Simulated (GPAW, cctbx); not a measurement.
# Bonding in SrHf3 as X-rays see it

Question: by how much does bonding change the X-ray structure factors of SrHf3, how firmly does DFT give the change, and what does a routine refinement make of it?

The start was made by putting kin elements into a known structure type; the compound need not exist, or be stable, in this form. All numbers below are calculated.

**1. Find the equilibrium geometry**

The density hangs on the geometry, so cell and atoms are relaxed first, with the symmetry held. The cutoff is set higher than for the density because stress converges slowly with plane waves.

Settings: GPAW 26.7.0, PBE, 570 eV, 4×4×4 k-points, Fermi–Dirac width 0.1 eV, BFGS to 0.03 eV/Å.

```text
cell
1.0
     4.797000000    0.000000000    0.000000000
     0.000000000    4.797000000    0.000000000
     0.000000000    0.000000000    4.797000000
Hf Sr
3 1
Direct
0.500000000 0.500000000 0.000000000
0.500000000 0.000000000 0.500000000
0.000000000 0.500000000 0.500000000
0.000000000 0.000000000 0.000000000
```

```console
$ OMP_NUM_THREADS=1 mpirun -n 4 gpaw python run.py > gpaw.log
```

```text
BFGS:    0      -21.705109        0.642904
BFGS:    1      -21.721822        0.576665
BFGS:    2      -21.787720        0.030669
BFGS:    3      -21.787922        0.001290
cell  4.6960 4.6960 4.6960  90.00 90.00 90.00
volume 103.559 A^3, largest force 0.000 eV/A, largest stress 0.01 GPa
```

After 3 steps the volume has changed by -6.2 % and the energy by -0.083 eV; the largest stress left is 0.01 GPa. It took 17 s on 4 cores of AMD EPYC 9R14 (Zen 4) (shared host), peak memory 0.79 GiB.

Relaxed structure: Pm-3m (no. 221), a = 4.6960 Å, b = 4.6960 Å, c = 4.6960 Å, α = 90.00°, β = 90.00°, γ = 90.00°.

```
atom  mult.    x    y  z
 Hf1      3  1/2  1/2  0
 Sr1      1    0    0  0
```

**2. Density and charge transfer**

X-rays see the whole electron density, so the PAW density is rebuilt with its core regions. Subtracting spherical free atoms from the same code cancels the cores and leaves the deformation density Δρ, the part due to bonding.

Settings: PBE, 450 eV, 5×5×5 k-points, Fermi–Dirac width 0.1 eV; primitive cell of 4 atoms.

```console
$ OMP_NUM_THREADS=1 mpirun -n 4 gpaw python run.py > gpaw.log
```

```text
|iter:   1|       0s |  -22.154623 | +0.20 |       |
|iter:   2|       0s |  -22.147920 | -1.37 | -1.28 |
|iter:   3|       0s |  -21.888058 | -0.66 | -1.30 |
...
|iter:   8|       2s |  -21.727339c| -6.13 | -3.97 |
|iter:   9|       2s |  -21.727346c| -7.39 | -4.46c|
|iter:  10|       2s |  -21.727345c| -8.15c| -5.30c|
```

```text
grid (48, 48, 48)  electrons 254.000  moved by bonding 0.910 e
deformation density beyond 0.5 A of the nuclei: max 0.041, min -0.093 e/A^3
atom        x       y       z   Voronoi charge  moment
Hf1    0.5000  0.5000  0.0000      0.039       0.00
Hf2    0.5000  0.0000  0.5000      0.039       0.00
Hf3    0.0000  0.5000  0.5000      0.039       0.00
Sr4    0.0000  0.0000  0.0000     -0.116       0.00
mean inner potential of superposed free atoms 23.545 V
total magnetic moment 0.000 muB
```

Deformation density in a plane through the shortest contact of the Hf atom at the origin, in 0.01 e/Å³ (clipped at ±99); x from -1.6 to 4.9 Å, y from 2.4 down to -2.4 Å:

```text
  2  -1  -5  -4   0  -3   0   2   2   0  -3   0  -4  -5  -1   2
  2   1   0   0   1   1   2   3   3   2   1   1   0   0   1   2
  2   2   1   2   2   2   2   3   3   2   2   2   2   1   2   2
  2   1  -1  -1   0   0   1   2   2   1   0   0  -1  -1   1   2
  1  -1  -7  -4   2  -4  -1   2   2  -1  -4   2  -4  -7  -1   1
  2  -2  -6  -5   .  -1  -2   2   2  -2  -1   .  -5  -6  -2   2
  2   0   3   .   .   3  -1   2   2  -1   3   .   .   3   0   2
  2   0  -1  -3   .  -6  -4   1   1  -4  -6   .  -3  -1   0   2
  2   0  -3   0  -1  -8  -3   1   1  -3  -8  -1   0  -3   0   2
  3   2   0   0   0  -1   0   2   2   0  -1   0   0   0   2   3
  3   3   2   2   2   1   2   2   2   2   1   2   2   2   3   3
  3   2   1   1   1   0   1   2   2   1   0   1   1   1   2   3
  2   1  -2  -1  -2  -6  -2   1   1  -2  -6  -2  -1  -2   1   2
```

Atoms in or within 0.15 Å of the plane: Hf (0.0, 0.0), Hf (3.3, 0.0) Å. Dots mark points within about 0.45 Å of a nucleus; large values next to them are atomic features.

Sr gains most (-0.12 e) and Hf loses most (+0.04 e), which isn't the order of electronegativity: valence and coordination count too, and Voronoi cells cut space at the midplane whatever the atoms' sizes. Along the shortest contact from the Hf atom at the map's origin, Hf–Hf at 3.32 Å, Δρ is +0.02 e/Å³ at the midpoint and highest, +0.04, 2.63 Å from Hf (points within 0.5 Å of a nucleus left out): little piles up between the atoms, as is usual in a metallic crystal, which this run finds. At the midpoints of other shortest contacts it is -0.02 (Hf–Sr, 3.32 Å) e/Å³. Point values carry grid noise of about 0.01 e/Å³. The run needed 10 iterations, 7.4 s.

**3. Structure factors**

The Fourier components of Δρ, added to those of the free atoms, give the static X-ray structure factors; the Mott–Bethe relation turns them into the Fourier components V of the potential that fast electrons feel.

```text
static structure factors of the conventional cell: F in electrons, V (Mott-Bethe) in volts
   h  k  l      d  |F| table  |F| free   |F| DFT   change   |V| free  |V| DFT  change %
   0  1  0  4.6960    33.194    33.119    33.049   -0.071     0.860    0.929      8.0
   0  1  1  3.3206    32.119    32.082    31.940   -0.143     0.936    1.005      7.4
   1  1  1  2.7112   216.434   216.266   215.846   -0.419    12.277   12.413      1.1
   0  2  0  2.3480   209.380   209.080   208.816   -0.264    10.961   11.025      0.6
   0  2  1  2.1001    29.898    29.790    29.633   -0.157     0.822    0.852      3.7
   1  2  1  1.9171    29.303    29.176    29.197    0.021     0.785    0.781     -0.4
   0  2  2  1.6603   187.860   187.483   187.681    0.197     8.115    8.091     -0.3
   1  2  2  1.5653    27.645    27.518    27.676    0.158     0.703    0.686     -2.4
   0  3  0  1.5653    27.645    27.518    27.668    0.150     0.703    0.687     -2.3
   0  3  1  1.4850    27.127    27.010    27.062    0.052     0.682    0.677     -0.7
   1  3  1  1.4159   175.778   175.505   175.541    0.036     6.965    6.962     -0.0
   2  2  2  1.3556   172.284   172.039   172.112    0.073     6.666    6.661     -0.1
   0  3  2  1.3024    25.680    25.596    25.618    0.022     0.631    0.629     -0.3
   1  3  2  1.2551    25.234    25.160    25.149   -0.011     0.616    0.617      0.1
```

The largest X-ray change is -0.42 e on 111, 0.2 % of |F|. For electrons V goes as (Z − F)/g², so a change of F counts against Z − F, which is small at low angle and wherever the atoms' terms cancel: |V| of 010 moves by +8.0 % (0.86 to 0.93 V) against -0.2 % in |F|. The tabulated Hartree–Fock atoms differ from the free DFT atoms by up to 0.38 e, so the choice of reference atom matters too.

**4. Convergence**

Cutoff and k-mesh: one is changed at a time, to find what the result needs.

```
         run  ΔF 111 (e)  ΔF 020 (e)  ΔF 022 (e)  q(Sr) (e)  moved (e)   time
450 eV 5×5×5      -0.419      -0.264      +0.197     -0.116      0.910  7.4 s
250 eV 5×5×5      -0.431      -0.275      +0.197     -0.117      0.866  5.4 s
350 eV 5×5×5      -0.420      -0.265      +0.197     -0.116      0.885  5.9 s
750 eV 5×5×5      -0.418      -0.264      +0.197     -0.116      0.907   10 s
450 eV 2×2×2      -0.288      -0.432      +0.242     -0.092      0.987  6.6 s
450 eV 3×3×3      -0.406      -0.289      +0.199     -0.117      0.914  6.5 s
```

Within 0.01 e of the base on all three: 350 eV 5×5×5 and 750 eV 5×5×5. The largest error, 0.168 e, comes with 450 eV 2×2×2. Times are from shared hosts.

**5. Refining ordinary atoms against data with bonding**

Routine crystallography fits spherical atoms. To see the bias, intensities are simulated from tabulated atoms plus the DFT change ΔF, so that bonding alone can misfit (6762 reflections of the full sphere, merged to the counts below, to 0.4 Å, 0.5 % proportional noise plus counting noise, assumed isotropic U as listed, Δρ smeared by the mean U) and refined with cctbx over different ranges.

```csv
range,data,R1,GooF,U Hf1 (true 0.0043),U Sr1 (true 0.0055),largest shift (Å),"Δρ max, min (e/Å³)"
all data,215,0.0022,0.97,0.0043,0.0055,0.0000,"0.59, -0.28"
"low resolution, d > 0.84",33,0.0016,1.01,0.0044,0.0055,0.0000,"0.24, -0.12"
"high order, d < 0.75",171,0.0026,0.96,0.0043,0.0055,0.0000,"0.38, -0.20"
"occupancies free, d > 0.7",53,0.0016,0.95,0.0043,0.0055,0.0000,"0.21, -0.14"
```

With all data GooF is 0.97, so at this noise the bonding hardly shows; the top residual peak lies 2.35 Å from Hf and 2.35 Å from Hf. No U is off by more than 3 s.u. at low resolution. Symmetry fixes every coordinate, so the shifts are zero by construction. With Hf1 held at 1 and the scale free, the other occupancies refine to Sr1 1.000(0.001), within three s.u. of full.

**6. Answer**

Bonding moves 0.91 e in the primitive cell of SrHf3 and changes the structure factors of the conventional cell in the table above by at most 0.42 e (111, 0.2 %), and among reflections above 2 % of the strongest by up to 0.6 % (122). The shortest bond, Hf–Hf, has Δρ = +0.02 e/Å³ at its midpoint, with no localised bond charge. Within 0.01 e of the base on all three: 350 eV 5×5×5 and 750 eV 5×5×5. The largest error, 0.168 e, comes with 450 eV 2×2×2. With all data GooF is 0.97, so at this noise the bonding hardly shows. Limits: static density, frozen cores, no spin–orbit coupling.

[Outputs are excerpts: Python notices, other lines and further rows are left out; steps that failed or that the build refused (PBEsol, TPSS) are not shown.]

[Logs are printed without paths, hosts, clocks, repeated set-up lines and the standing remarks that a program may print on its own settings, such as how far it seeks lower states.]
